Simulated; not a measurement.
# Metal on semiconductor: SiC/ZrB2, part 4 of 5

Wanted: barrier heights, local density of states and T(E) for SiC/ZrB2. The semiconductor is SiC zinc blende(111), undoped, with its far face capped by hydrogen, and the metal is ZrB2 AlB2(0001), in direct contact. After relaxation the nearest pair at the metal is B–Si at 2.66 Å, at a slant, too long for a bond. The common net has a side of 3.097 Å, which strains the semiconductor by +0.0 % and the metal by -2.6 %, against typed lattice constants near PBE's. The first steps treat the bulk crystals alone.

PBE DFT, plane waves, PAW files (the session's first sound run).

So far. Step 4 (Relaxation): The largest force component on a free atom ends at 0.0049 eV/Å. The work functions of the outer faces are 2.93 and 6.03 eV. Step 5 (T(E) from the semiconductor into the metal, atomic …): The semiconductor's channels close between -1.10 and +0.30 eV. In the worse lead the potential repeats within 54 meV, which the program flags as too much for a lead, so the metal lead, which has this step, is on the short side.

**6. T(E) from the semiconductor into the metal, atomic planes in the barrier 10, gap between the electrodes 14.75 Å**

Level of this step: PBE DFT, plane waves, PAW files; ballistic transmission by layer matching between semi-infinite leads.

System of this step: SiC/ZrB2. The cell holds 54 atoms: 15 C, 15 Si, 16 B, 7 Zr and 1 H. Cell: a = 3.097 Å, b = 3.097 Å, c = 92.360 Å, α = 90.0°, β = 90.0°, γ = 120.0°. Regions: left electrode, 20 atoms (10 C and 10 Si); barrier, 10 atoms (5 C and 5 Si); right electrode, 23 atoms (16 B and 7 Zr). Vacuum lies along c.

More semiconductor under the metal, by copies of a relaxed pair of planes.

Input file input.yaml:

```yaml
crystal:
  lattice:
    - [3.097, 0.0, 0.0]
    - [-1.5485, 2.6820806755, 0.0]
    - [0.0, 0.0, 92.360468052]
  atoms:
    - { symbol: C, position: [0.66666667, 0.33333333, 0.1634898601] }
    - { symbol: Si, position: [0.0, 0.0, 0.1703337983] }
    - { symbol: C, position: [0.0, 0.0, 0.1908681582] }
    - { symbol: Si, position: [0.33333333, 0.66666667, 0.1977120964] }
    - { symbol: C, position: [0.33333333, 0.66666667, 0.2182464564] }
    - { symbol: Si, position: [0.66666667, 0.33333333, 0.2250903946] }
    - { symbol: C, position: [0.66666667, 0.33333333, 0.2456247545] }
    - { symbol: Si, position: [0.0, 0.0, 0.2524686927] }
    - { symbol: C, position: [0.0, 0.0, 0.2730030527] }
    - { symbol: Si, position: [0.33333333, 0.66666667, 0.2798469909] }
    - { symbol: C, position: [0.33333333, 0.66666667, 0.3003813508] }
    - { symbol: Si, position: [0.66666667, 0.33333333, 0.307225289] }
    - { symbol: C, position: [0.66666667, 0.33333333, 0.3277596489] }
    - { symbol: Si, position: [0.0, 0.0, 0.3346035871] }
    - { symbol: C, position: [0.0, 0.0, 0.3551379471] }
    - { symbol: Si, position: [0.33333333, 0.66666667, 0.3619818853] }
    - { symbol: C, position: [0.33333333, 0.66666667, 0.3825162452] }
    - { symbol: Si, position: [0.66666667, 0.33333333, 0.3893601834] }
    - { symbol: C, position: [0.66666667, 0.33333333, 0.4098917714] }
    - { symbol: Si, position: [0.0, 0.0, 0.4167360441] }
    - { symbol: C, position: [0.0, 0.0, 0.4372732279] }
    - { symbol: Si, position: [0.33333333, 0.66666667, 0.444107855] }
    - { symbol: C, position: [0.33333333, 0.66666667, 0.464649648] }
    - { symbol: Si, position: [0.66666667, 0.33333333, 0.4714720506] }
    - { symbol: C, position: [0.66666667, 0.33333333, 0.4921107117] }
    - { symbol: Si, position: [0.0, 0.0, 0.4989331143] }
    - { symbol: C, position: [0.0, 0.0, 0.5195717753] }
    - { symbol: Si, position: [0.33333333, 0.66666667, 0.526394178] }
    - { symbol: C, position: [0.33333333, 0.66666667, 0.547032839] }
    - { symbol: Si, position: [0.66666667, 0.33333333, 0.5546218255] }
    - { symbol: B, position: [0.0, 0.0, 0.575993552] }
    - { symbol: B, position: [0.33333333, 0.66666667, 0.5767934181] }
    - { symbol: Zr, position: [0.66666667, 0.33333333, 0.5957835856] }
    - { symbol: B, position: [0.0, 0.0, 0.6152411872] }
    - { symbol: B, position: [0.33333333, 0.66666667, 0.6152411872] }
    - { symbol: Zr, position: [0.66666667, 0.33333333, 0.6346727547] }
    - { symbol: B, position: [0.0, 0.0, 0.6541043222] }
    - { symbol: B, position: [0.33333333, 0.66666667, 0.6541043222] }
    - { symbol: Zr, position: [0.66666667, 0.33333333, 0.6735358897] }
    - { symbol: B, position: [0.0, 0.0, 0.6929674572] }
    - { symbol: B, position: [0.33333333, 0.66666667, 0.6929674572] }
    - { symbol: Zr, position: [0.66666667, 0.33333333, 0.7123990247] }
    - { symbol: B, position: [0.0, 0.0, 0.7318305922] }
    - { symbol: B, position: [0.33333333, 0.66666667, 0.7318305922] }
    - { symbol: Zr, position: [0.66666667, 0.33333333, 0.7512621597] }
    - { symbol: B, position: [0.0, 0.0, 0.7706937272] }
    - { symbol: B, position: [0.33333333, 0.66666667, 0.7706937272] }
    - { symbol: Zr, position: [0.66666667, 0.33333333, 0.7901252947] }
    - { symbol: B, position: [0.0, 0.0, 0.8095568622] }
    - { symbol: B, position: [0.33333333, 0.66666667, 0.8095568622] }
    - { symbol: Zr, position: [0.66666667, 0.33333333, 0.8289884298] }
    - { symbol: B, position: [0.0, 0.0, 0.8484199973] }
    - { symbol: B, position: [0.33333333, 0.66666667, 0.8484199973] }
    - { symbol: H, position: [0.66666667, 0.33333333, 0.1515800027] }
kpoints:
  mp_grid: { grid: [12, 12, 1] }
scf:
  occupations: { method: fermi_dirac, width: 0.1 }
  max_iter: 150
hamiltonian:
  xc: pbe
efield:
  axis: 3
  dipole_correction: true
output:
  transmission:
    kmesh: [18, 18]
    e_range: [-2.5, 2.5]
    de: 0.05
    leads: [[8, 10], [41, 44]]
  dos: { projected: true, e_range: [-6, 5], de: 0.05 }
  write_potential: true
  write_density: true
  volumetric_format: npy
```

Run with:

```bash
> dft run input.yaml --threads 4 --pin off --max-ram 12288MiB --backend cpu --events-out ev --progress --plain --runs-dir out
```

Numbers of over 12 decimals in the logs are rounded to 6 here.

The program printed:

```text
[...]
Crystal: 54 atoms, lattice volume = 767.183 Å³
Basis set: ecut = 420 eV, 14901 PW (Γ)
Bands: 181, of which v1, the nominal top of the filled ones, is band 127 counted from 1 (126 counted from 0)
Symmetry: 6 space group operations
[...]
k-points: 19 of 144 (time reversal used)
[...]
SCF iter   1: F=—  HF=-45122.267775 eV  |F-HF|=—  |Δ(HF+E_count)|=         —  Δρ=3.39e-3  dr2=2.57e0  ethr=1.77e-3  p=-0.173 e·Å  D=-4.08e-2 V/Å  ΔV_dip=3.76 eV  dr2_dipole=5.59e-1  V_vac-E_F(+/−)=6.15/2.39 eV  ⟨swp⟩=12.1  Hψ=21799  notcnv=0  defer=316
[...]
SCF iter  18: F=-45122.182037 eV  HF=-45122.182037 eV  |F-HF|=4.51e-8  |Δ(HF+E_count)|=   2.13e-8  Δρ=1.39e-6  dr2=6.99e-8  ethr=3.95e-11  p=-0.141 e·Å  D=-3.32e-2 V/Å  ΔV_dip=3.06 eV  dr2_dipole=7.79e-9  V_vac-E_F(+/−)=6.17/3.11 eV  ⟨swp⟩=38.9  Hψ=20510  notcnv=0
the search or the solves at the SCF's close seem to have found levels that the self-consistency loop had missed (the run counts 1). By its estimate they hold under 1e-12 electrons; where the run keeps them, the occupations were computed again with them
SCF 1 converged in 18 iterations: F = -45122.182037 eV  dr2 = 6.99e-8
[...]
transmission: 223 of 2220 steps passed
transmission: 445 of 2220 steps passed
[...]
transmission: 2220 of 2220 steps passed
[...]
SCF converged after 18 iterations
Free energy (F): -45122.182037 eV
[...]
Internal energy: -45122.035673 eV  (E = F + TS)
E sigma→0 (E₀):  -45122.108855 eV
Entropy (-TS):   -0.146364 eV (-2.710 meV/atom)
Fermi energy:    7.475460 eV
Dipole field:    D = -0.033106 V/Å  (p = -0.140362 e·Å, saw-weighted, corrected)
Work function:   Φ+ = 6.1663 eV   Φ− = 3.1085 eV
[...]
--- Band table (eV; the first three rows and the last of 19) ---
  k-point 0: bands = [... 123 lower, 7.7188, 8.0176, 8.4042, 8.4042, 8.4978, 8.6484, 8.6484, 8.6948, ... 50 higher]
  k-point 1: bands = [... 123 lower, 7.4154, 7.8064, 8.0379, 8.2725, 8.6327, 8.6804, 8.7489, 8.8713, ... 50 higher]
  k-point 2: bands = [... 123 lower, 6.9492, 7.0053, 7.3000, 7.7837, 8.6358, 8.8178, 8.8970, 9.1760, ... 50 higher]
  k-point 18: bands = [... 123 lower, 5.1618, 6.3258, 6.7811, 7.7649, 7.7649, 7.9071, 9.3089, 9.3256, ... 50 higher]
--- Transmission ---
  basis      : 73 plane waves across, 60 finite elements along
  points     : 37, standing for a mesh of 18 x 18
[...]
channels       : 0.000000e0 a spin
[...]
slowest decay  : 0.1331 /Å at (0.5000, 0.0000)
[...]
channels       : 2.067901e-1 a spin
[...]
slowest decay  : 0.0332 /Å at (0.2222, 0.2222)
  junction   : crystal 0 to crystal 1, 34.06 to 64.20 Å
    transmission   : 0.000000e0 a spin
[...]
```

Wall time 6.4 min (4 threads of Arm Neoverse V1, shared host); peak memory 4.7 GiB.

Numbers from this step:

```
free energy                      : -45122.1820 eV
Fermi energy                     : 7.475 eV
potential step in the lower lead : 9 meV
work function, upper face        : 6.166 eV
work function, lower face        : 3.109 eV
dipole moment                    : -0.1404 e·Å
dipole field                     : -0.03311 V/Å
```

One spin. Transmission, zone mean against energy, zero at the Fermi level:

```csv
energy (eV),"transmission, zone mean"
-2.400,0.148
-2.300,0.164
-2.200,0.130
-2.000,0.163
-1.800,0.205
-1.600,0.142
-1.400,0.105
-1.200,0.0323
-1.000,0
-0.800,0
-0.600,0
-0.400,0
-0.200,0
0.000,0
0.200,0
0.400,0
0.600,0
0.800,0
1.000,0.00385
1.200,0.00723
1.400,0.0159
1.600,0.0257
1.800,0.0511
2.000,0.117
2.200,0.174
2.400,0.187
2.450,0.189
```

One spin. The open channels, zone mean by energy, zero at the Fermi level:

```csv
energy (eV),lower lead,upper lead
-2.400,1.35,0.790
-2.200,1.13,1
-2.000,0.824,0.926
-1.800,0.620,0.796
-1.600,0.435,0.731
-1.400,0.287,0.824
-1.200,0.102,0.639
-1.000,0,0.472
-0.800,0,0.546
-0.600,0,0.318
-0.400,0,0.225
-0.200,0,0.299
0.000,0,0.207
0.200,0,0.410
0.400,0.0278,0.522
0.600,0.0648,0.707
0.800,0.120,0.762
1.000,0.176,0.886
1.200,0.213,1.07
1.400,0.306,1.25
1.600,0.343,1.38
1.800,0.361,1.64
2.000,0.472,1.64
2.200,0.565,1.64
2.400,0.602,1.63
```

Projected DOS an atom over height of the atomic layer and energy from the Fermi level. Layers: H C Si C Si C Si C Si C Si C Si C Si C Si C Si C Si C Si C Si C Si C Si C Si B2 Zr B2 Zr B2 Zr B2 Zr B2 Zr B2 Zr B2 Zr B2; projections on atoms miss part of the total, and the computed bands can run out at the top of the range; a column is the mean of 3 neighbouring layers, the last of those left over.

Ten even steps from '_' (0.00 states/eV) to '@' (1.04 states/eV), each cell a mean:
```
::::--::--::--::----++++@@**@@..
::::--::--::--::::::====##++##..
::----------------::==++##==%%::
............::......==--**--**..
....................==--**==**..
____................++--++--++..
____________________::--++--==..
____________________::::==----__
____________________++..::....__
____________________::______::::
____________________..__..__--%%
____________________::..::..::--
__..__..__..______::==::--::--++
..::::--::--::--::------++--==..
::++--++--++--++--==--++**++%%++
--**==++==++==++==++--==++==++--
--**==++==++==++==++--********--
--**==++==++==++==++--++++++==::
::++==++==++==++==++--==--==--..
--==--==--==--==--==----------::
------------------==::::::::::::
==------------------::::::::::::
```
Columns: height of the atomic layer (Å) from 14.9 to 78.4 (not evenly spaced); rows upwards: energy from the Fermi level (eV) from -6 to 5.

The semiconductor's channels close between -1.15 and +0.30 eV. In the worse lead the potential repeats within 54 meV, which the program flags as too much for a lead, so the metal lead, which has this step, is on the short side.

**7. T(E) from the semiconductor into the metal, atomic planes in the barrier 14, gap between the electrodes 19.82 Å**

System of this step: SiC/ZrB2. The cell holds 58 atoms: 17 C, 17 Si, 16 B, 7 Zr and 1 H. Cell: a = 3.097 Å, b = 3.097 Å, c = 97.433 Å, α = 90.0°, β = 90.0°, γ = 120.0°. Regions: left electrode, 20 atoms (10 C and 10 Si); barrier, 14 atoms (7 C and 7 Si); right electrode, 23 atoms (16 B and 7 Zr). Vacuum lies along c.

More semiconductor under the metal, by copies of a relaxed pair of planes.

Input file input.yaml:

```yaml
crystal:
  lattice:
    - [3.097, 0.0, 0.0]
    - [-1.5485, 2.6820806755, 0.0]
    - [0.0, 0.0, 97.4331014427]
  atoms:
    - { symbol: C, position: [0.66666667, 0.33333333, 0.1549781314] }
    - { symbol: Si, position: [0.0, 0.0, 0.1614657555] }
    - { symbol: C, position: [0.0, 0.0, 0.1809310406] }
    - { symbol: Si, position: [0.33333333, 0.66666667, 0.1874186647] }
    - { symbol: C, position: [0.33333333, 0.66666667, 0.2068839497] }
    - { symbol: Si, position: [0.66666667, 0.33333333, 0.2133715738] }
    - { symbol: C, position: [0.66666667, 0.33333333, 0.2328368589] }
    - { symbol: Si, position: [0.0, 0.0, 0.239324483] }
    - { symbol: C, position: [0.0, 0.0, 0.2587897681] }
    - { symbol: Si, position: [0.33333333, 0.66666667, 0.2652773921] }
    - { symbol: C, position: [0.33333333, 0.66666667, 0.2847426772] }
    - { symbol: Si, position: [0.66666667, 0.33333333, 0.2912303013] }
    - { symbol: C, position: [0.66666667, 0.33333333, 0.3106955864] }
    - { symbol: Si, position: [0.0, 0.0, 0.3171832105] }
    - { symbol: C, position: [0.0, 0.0, 0.3366484955] }
    - { symbol: Si, position: [0.33333333, 0.66666667, 0.3431361196] }
    - { symbol: C, position: [0.33333333, 0.66666667, 0.3626014047] }
    - { symbol: Si, position: [0.66666667, 0.33333333, 0.3690890288] }
    - { symbol: C, position: [0.66666667, 0.33333333, 0.3885516862] }
    - { symbol: Si, position: [0.0, 0.0, 0.3950396273] }
    - { symbol: C, position: [0.0, 0.0, 0.4145075893] }
    - { symbol: Si, position: [0.33333333, 0.66666667, 0.420986387] }
    - { symbol: C, position: [0.33333333, 0.66666667, 0.4404587182] }
    - { symbol: Si, position: [0.66666667, 0.33333333, 0.4469259279] }
    - { symbol: C, position: [0.66666667, 0.33333333, 0.4664900839] }
    - { symbol: Si, position: [0.0, 0.0, 0.4729572936] }
    - { symbol: C, position: [0.0, 0.0, 0.4925214496] }
    - { symbol: Si, position: [0.33333333, 0.66666667, 0.4989886593] }
    - { symbol: C, position: [0.33333333, 0.66666667, 0.5185528153] }
    - { symbol: Si, position: [0.66666667, 0.33333333, 0.525020025] }
    - { symbol: C, position: [0.66666667, 0.33333333, 0.544584181] }
    - { symbol: Si, position: [0.0, 0.0, 0.5510513907] }
    - { symbol: C, position: [0.0, 0.0, 0.5706155467] }
    - { symbol: Si, position: [0.33333333, 0.66666667, 0.5778094298] }
    - { symbol: B, position: [0.66666667, 0.33333333, 0.5980684858] }
    - { symbol: B, position: [0.0, 0.0, 0.5988267087] }
    - { symbol: Zr, position: [0.33333333, 0.66666667, 0.6168281962] }
    - { symbol: B, position: [0.66666667, 0.33333333, 0.6352727819] }
    - { symbol: B, position: [0.0, 0.0, 0.6352727819] }
    - { symbol: Zr, position: [0.33333333, 0.66666667, 0.6536926889] }
    - { symbol: B, position: [0.66666667, 0.33333333, 0.672112596] }
    - { symbol: B, position: [0.0, 0.0, 0.672112596] }
    - { symbol: Zr, position: [0.33333333, 0.66666667, 0.690532503] }
    - { symbol: B, position: [0.66666667, 0.33333333, 0.70895241] }
    - { symbol: B, position: [0.0, 0.0, 0.70895241] }
    - { symbol: Zr, position: [0.33333333, 0.66666667, 0.727372317] }
    - { symbol: B, position: [0.66666667, 0.33333333, 0.7457922241] }
    - { symbol: B, position: [0.0, 0.0, 0.7457922241] }
    - { symbol: Zr, position: [0.33333333, 0.66666667, 0.7642121311] }
    - { symbol: B, position: [0.66666667, 0.33333333, 0.7826320381] }
    - { symbol: B, position: [0.0, 0.0, 0.7826320381] }
    - { symbol: Zr, position: [0.33333333, 0.66666667, 0.8010519451] }
    - { symbol: B, position: [0.66666667, 0.33333333, 0.8194718522] }
    - { symbol: B, position: [0.0, 0.0, 0.8194718522] }
    - { symbol: Zr, position: [0.33333333, 0.66666667, 0.8378917592] }
    - { symbol: B, position: [0.66666667, 0.33333333, 0.8563116662] }
    - { symbol: B, position: [0.0, 0.0, 0.8563116662] }
    - { symbol: H, position: [0.66666667, 0.33333333, 0.1436883338] }
kpoints:
  mp_grid: { grid: [12, 12, 1] }
scf:
  occupations: { method: fermi_dirac, width: 0.1 }
  max_iter: 150
hamiltonian:
  xc: pbe
efield:
  axis: 3
  dipole_correction: true
output:
  transmission:
    kmesh: [18, 18]
    e_range: [-2.5, 2.5]
    de: 0.05
    leads: [[8, 10], [45, 48]]
  dos: { projected: true, e_range: [-6, 5], de: 0.05 }
  write_potential: true
  write_density: true
  volumetric_format: npy
```

The program printed:

```text
[...]
Crystal: 58 atoms, lattice volume = 809.319 Å³
Basis set: ecut = 420 eV, 15721 PW (Γ)
Bands: 193, of which v1, the nominal top of the filled ones, is band 135 counted from 1 (134 counted from 0)
Symmetry: 6 space group operations
[...]
k-points: 19 of 144 (time reversal used)
[...]
points     : 37, standing for a mesh of 18 x 18
[...]
channels       : 0.000000e0 a spin
[...]
slowest decay  : 0.1265 /Å at (0.5000, 0.0000)
[...]
channels       : 2.067901e-1 a spin
[...]
slowest decay  : 0.0332 /Å at (0.2222, 0.2222)
  junction   : crystal 0 to crystal 1, 36.59 to 69.27 Å
    transmission   : 0.000000e0 a spin
[...]
[key lines of the parts left out:]
SCF converged after 19 iterations
Free energy (F): -46896.501346 eV
Fermi energy:    7.634252 eV
Dipole field:    D = -0.031566 V/Å  (p = -0.141180 e·Å, saw-weighted, corrected)
Work function:   Φ+ = 6.1653 eV   Φ− = 3.0897 eV
```

Elapsed: 8.2 min, on 4 threads; peak memory 5.2 GiB.

One spin. Transmission, zone mean against energy, zero at the Fermi level:

energy (eV), transmission, zone mean and a bar:
```
    -2.50      0.170 ###########################
    -2.45      0.183 #############################
    -2.35      0.153 ########################
    -2.25      0.149 #######################
    -2.10      0.134 #####################
    -1.95      0.162 #########################
    -1.80      0.190 ##############################
    -1.70      0.169 ###########################
    -1.55      0.133 #####################
    -1.40      0.107 #################
    -1.30      0.072 ###########
    -1.15      0.001 
    -1.00      0.000 
    -0.90      0.000 
    -0.75      0.000 
    -0.60      0.000 
    -0.45      0.000 
    -0.35      0.000 
    -0.20      0.000 
    -0.05      0.000 
     0.00      0.000 
     0.05      0.000 
     0.20      0.000 
     0.35      0.000 
     0.45      0.000 
     0.60      0.000 
     0.75      0.000 
     0.90      0.001 
     1.00      0.004 #
     1.15      0.006 #
     1.30      0.007 #
     1.40      0.015 ##
     1.55      0.021 ###
     1.70      0.031 #####
     1.80      0.050 ########
     1.95      0.095 ###############
     2.10      0.155 ########################
     2.25      0.183 #############################
     2.35      0.185 #############################
     2.45      0.190 ##############################
     2.50      0.169 ###########################
```

The semiconductor's channels close between -1.15 and +0.25 eV. In the worse lead the potential repeats within 54 meV, which the program flags as too much for a lead, so the metal lead, which has this step, is on the short side.

**8. The series together**

Times are for 4 threads of Arm Neoverse V1, shared host. Results by setting:

```
no.  gap between the electrodes (Å)  potential step in the lower lead (meV)     time  memory (GiB)
  1                            9.67                                     4.4  5.4 min           4.1
  2                           14.75                                       9  6.4 min           4.7
  3                           19.82                                    13.8  8.2 min           5.2
```

The runs together. Table of transmission, zone mean by energy, zero at the Fermi level:

```
energy (eV)     9.67    14.75    19.82
     -2.400    0.159    0.148    0.149
     -2.300    0.173    0.164    0.161
     -2.200    0.150    0.130    0.120
     -2.000    0.168    0.163    0.158
     -1.800    0.205    0.205    0.190
     -1.600    0.149    0.142    0.152
     -1.400    0.109    0.105    0.107
     -1.200   0.0392   0.0323   0.0360
     -1.000        0        0        0
     -0.800        0        0        0
     -0.600        0        0        0
     -0.400        0        0        0
     -0.200        0        0        0
      0.000        0        0        0
      0.200        0        0        0
      0.400        0        0        0
      0.600        0        0        0
      0.800        0        0        0
      1.000  0.00185  0.00385  0.00406
      1.200  0.00737  0.00723  0.00622
      1.400   0.0134   0.0159   0.0154
      1.600   0.0224   0.0257   0.0254
      1.800   0.0524   0.0511   0.0505
      2.000    0.120    0.117    0.116
      2.200    0.175    0.174    0.173
      2.300    0.190    0.189    0.187
      2.400    0.189    0.187    0.186
      2.450    0.189    0.189    0.190
```

[end of part 4 of 5]

[Logs are printed without paths, hosts, clocks, repeated set-up lines and the standing remarks that a program may print on its own settings, such as how far it seeks lower states.]

[Hosts, paths, dates, database ids (printed as entryN), source tags and the programs' standing remarks are cut or masked in the printed files.]
